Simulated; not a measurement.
# Band gap of SnO2 (1T monolayer) from density functionals to GW, part 2 of 2

Wanted: a ladder of band gaps for SnO2 (1T monolayer), cheapest first.

Density functionals, hybrids and G0W0, plane waves, PAW. Known limits of the many-body steps: not at the basis limit; coarse mesh for a sheet; no spin-orbit coupling.

So far. Step 5 (HSE06 on the 6×6×1 mesh): The gap stands +1.62 eV against PBEsol. Step 6 (PBE0 on the 6×6×1 mesh): The gap stands +2.36 eV against PBEsol.

In doubt: masses and optical values from hybrid runs of this build are listed as unsure (step 8), which bears on the screening that GW takes from such a start.

## 7. G0W0@PBEsol, 6×6×1 mesh, 465 empty bands, screening to 90 eV, PAW set soft_1 files

Now the one-shot GW correction: screening in the RPA, then the self-energy of the levels asked for. This step takes PAW set soft_1 files.

This step: G0W0 on PBEsol, plane waves, PAW; PAW set soft_1.

File input.yaml:

```yaml
crystal:
  lattice:
    - [3.1913106965, 0.0, 0.0]
    - [-1.5956553482, 2.7637561345, 0.0]
    - [0.0, 0.0, 27.2]
  atoms:
    - { symbol: Sn, position: [0.0, 0.0, 0.5] }
    - { symbol: O, position: [0.3333333333, 0.6666666667, 0.5369635201] }
    - { symbol: O, position: [0.6666666667, 0.3333333333, 0.4630364799] }
  periodic: [true, true, false]
kpoints:
  mp_grid: { grid: [6, 6, 1] }
hamiltonian:
  xc: pbesol
  pseudopotentials: { kind: paw, paw: { folder: soft_1 }, xc_functional: pbe }
scf:
  occupations: { method: fixed }
  convergence: { dr2_threshold: 1.0e-10 }
gw:
  n_empty_bands: 465
  ecut_chi: 90.0
  qp_bands: [v2, c2]
  qp_kpoints: band_edges
  screening: { model: contour_deformation }
```

Run with:

```console
$ dft run input.yaml --threads 4 --pin off --max-ram 17510MiB --backend cpu --events-out ev --progress --plain --runs-dir out
```

Numbers of over 12 decimals in the logs are rounded to 6 here.

Output:

```text
[...]
Crystal: 3 atoms, lattice volume = 239.904 Å³
Basis set: ecut = 420 eV, 4759 PW (Γ)
Bands: 17, of which v1, the nominal top of the filled ones, is band 13 counted from 1 (12 counted from 0)
Symmetry: 12 space group operations
[...]
k-points: 7 of 36
[...]
1    15     -1.7047    -9.1917    -3.4006   -13.9794  0.8226    -0.2935    -0.3177  root
[...]
6    12     -8.5476   -26.1851     4.5255   -20.5370  0.7477    -9.6963    -9.6702  root
     6    13     -8.5476   -26.1851     4.5255   -20.5370  0.7477    -9.6963    -9.6702  root
     6    14     -1.8720   -15.1059    -3.9145   -21.0335  0.7808     0.2163     0.1412  root
     6    15      1.5988    -8.5745    -4.4944   -14.6396  0.7760     3.1809     3.1695  root
[key lines of the parts left out:]
SCF converged after 10 iterations
Free energy (F): -7071.076332 eV
Fermi energy:    -8.422911 eV
```

It took 2.3 min on 4 threads of Arm Neoverse V1, shared host; peak memory 2.3 GiB.

This step gave:

```
bands summed                                 : 478
plane waves in the screening matrix          : 505
G0W0 gap on the mesh                         : 5.229 eV
k of the valence top                         : 0.1667, 0.3333, 0
k of the conduction bottom                   : 0, 0, 0
starting gap on the mesh                     : 2.820 eV
least direct G0W0 gap on the computed points : 5.810 eV
```

The gap on the mesh goes from 2.82 eV to 5.23 eV, a correction of +2.41 eV. Between the two edge states, bare exchange in place of the xc potential would open the gap by 9.38 eV, and correlation takes back 6.97 eV. The start differs from the 2.80 eV found before because this mesh misses an edge.

## 8. G0W0@HSE06, 6×6×1 mesh, 216 empty bands, screening to 54 eV, PAW set soft_1 files

The same correction from a different start measures what one shot leaves open. Bands and cutoff are not those of the step before, so part of the change comes from them.

This step: G0W0 on HSE06, plane waves, PAW; PAW set soft_1.

input.yaml, the sections that differ from step 7:

```yaml
hamiltonian:
  xc: hse06
  pseudopotentials: { kind: paw, paw: { folder: soft_1 } }
scf:
  occupations: { method: fixed }
gw:
  n_empty_bands: 216
  ecut_chi: 54.0
  qp_bands: [v2, c2]
  qp_kpoints: band_edges
  screening: { model: contour_deformation }
# crystal, kpoints: as in step 7
```

Output:

```text
[...]
Crystal: 3 atoms, lattice volume = 239.904 Å³
Basis set: ecut = 420 eV, 4759 PW (Γ)
Bands: 17, of which v1, the nominal top of the filled ones, is band 13 counted from 1 (12 counted from 0)
Symmetry: 12 space group operations
[...]
k-points: 7 of 36
[...]
SCF iter   4: F=-7158.603133 eV  HF=-7158.603622 eV  |F-HF|=4.90e-4  |Δ(HF+E_count)|=   7.98e-3  Δρ=7.53e-4  dr2=6.16e-4  ethr=4.26e-4  ⟨swp⟩=2.3  Hψ=563  notcnv=0  defer=2
[...]
1    14     -3.9194   -13.3769    -2.4505   -17.4184  0.8528    -2.3112    -2.3285  root
     1    15     -1.0890    -8.0917    -2.8261   -12.1579  0.8661     0.1640     0.1511  root
[...]
6    12     -9.7366   -26.2791     4.0628   -21.9254  0.7978   -10.0285   -10.0276  root
     6    13     -9.7366   -26.2791     4.0628   -21.9254  0.7978   -10.0285   -10.0276  root
     6    14     -0.9745   -14.5348    -3.2284   -19.8123  0.8308     1.1208     1.0746  root
     6    15      2.5212    -7.7890    -3.6065   -12.7590  0.8305     3.9085     3.8848  root
[key lines of the parts left out:]
Free energy (F): -7162.236604 eV
Fermi energy:    -9.627219 eV
```

It took 2.8 min on 4 threads; peak memory 2.6 GiB.

This step gave:

- bands summed: 229
- plane waves in the screening matrix: 183
- G0W0 gap on the mesh: 6.092 eV
- k of the valence top: 0.1667, 0.3333, 0
- k of the conduction bottom: 0, 0, 0
- starting gap on the mesh: 4.445 eV
- least direct G0W0 gap on the computed points: 6.590 eV

Against the run with 6×6×1 mesh, 465 empty bands, screening to 90 eV, PAW set soft_1 files on PBEsol, the gap moves by +0.86 eV, while the start moved by +1.63 eV.

## 9. Gap and cost by level

Times are wall times on 4 threads of Arm Neoverse V1, shared host, good to a factor of about two. G0W0 rows are gaps on the mesh, lowered by the amount that the mesh misses the start's edges, a rough step that assumes the same correction there, and left as they are where G0W0 moved an edge. Each GW time includes its own self-consistent start, and the row with a band path holds that path's cost.

```csv
level,mesh,"empty bands, cutoff",gap (eV),least direct gap (eV),time
PBEsol,9×9×1,-,2.80,3.40,2.4 s
PBEsol+SOC,9×9×1,-,2.80,3.40,20 s
r2SCAN,9×9×1,-,3.41,4.00,4.4 s
HSE06,6×6×1,-,4.42,4.98,41 s
PBE0,6×6×1,-,5.16,5.72,40 s
G0W0@PBEsol,6×6×1,"465, 90 eV",5.20,-,2.3 min
G0W0@HSE06,6×6×1,"216, 54 eV",6.06,-,2.8 min
```

## 10. What came out

* PBEsol: 2.80 eV
* PBEsol+SOC: 2.80 eV
* r2SCAN: 3.41 eV
* HSE06: 4.42 eV
* PBE0: 5.16 eV
* G0W0@PBEsol: 5.20 eV (478 bands)
* G0W0@HSE06: 6.06 eV (229 bands)
* how G0W0 is read: gap on the mesh, lowered by the amount that the mesh misses the start's edges, a rough step that assumes the same correction there
* known limits: not at the basis limit; coarse mesh for a sheet; no spin-orbit coupling

The lowest rung within 0.25 eV of G0W0@PBEsol is PBE0 (5.16 eV), though that yardstick moves with the start of G0W0. Of the functionals, PBE0 lies nearest G0W0@PBEsol (−0.05 eV), at 0.29 times its time. The G0W0 values span 0.86 eV over their starting points, which themselves span 1.62 eV; the highest and lowest are at different counts of bands, so the spread is not like for like. PBE0 lies 0.74 eV above HSE06, from the long-range exchange that HSE06 screens away. Spin-orbit coupling changes the PBEsol gap by +0.004 eV; only rows marked SOC hold it. The G0W0 rows differ in bands and cutoff, so their differences hold a basis part of either sign. Bands and cutoff are finite, so the gap is not at the basis limit. The miss can reach some tenths of an eV and take either sign; the mesh is an error of its own. The mesh in the plane is coarse for a sheet; gap and any exciton binding can still move on denser ones.

[Paths, hosts, dates, memory and timing lines, banners, echoed tables and standing remarks are left out of the program output.]

[Logs are printed without paths, hosts, clocks, repeated set-up lines and the standing remarks that a program may print on its own settings, such as how far it seeks lower states.]

[Runs of the session that timed out or met a known fault of the program may be left out.]

[Cells called generated may have been cut or substituted from an entry of the Crystallography Open Database or the Materials Project.]

[Hosts, paths, dates, database ids (printed as entryN), source tags and the programs' standing remarks are cut or masked in the printed files.]
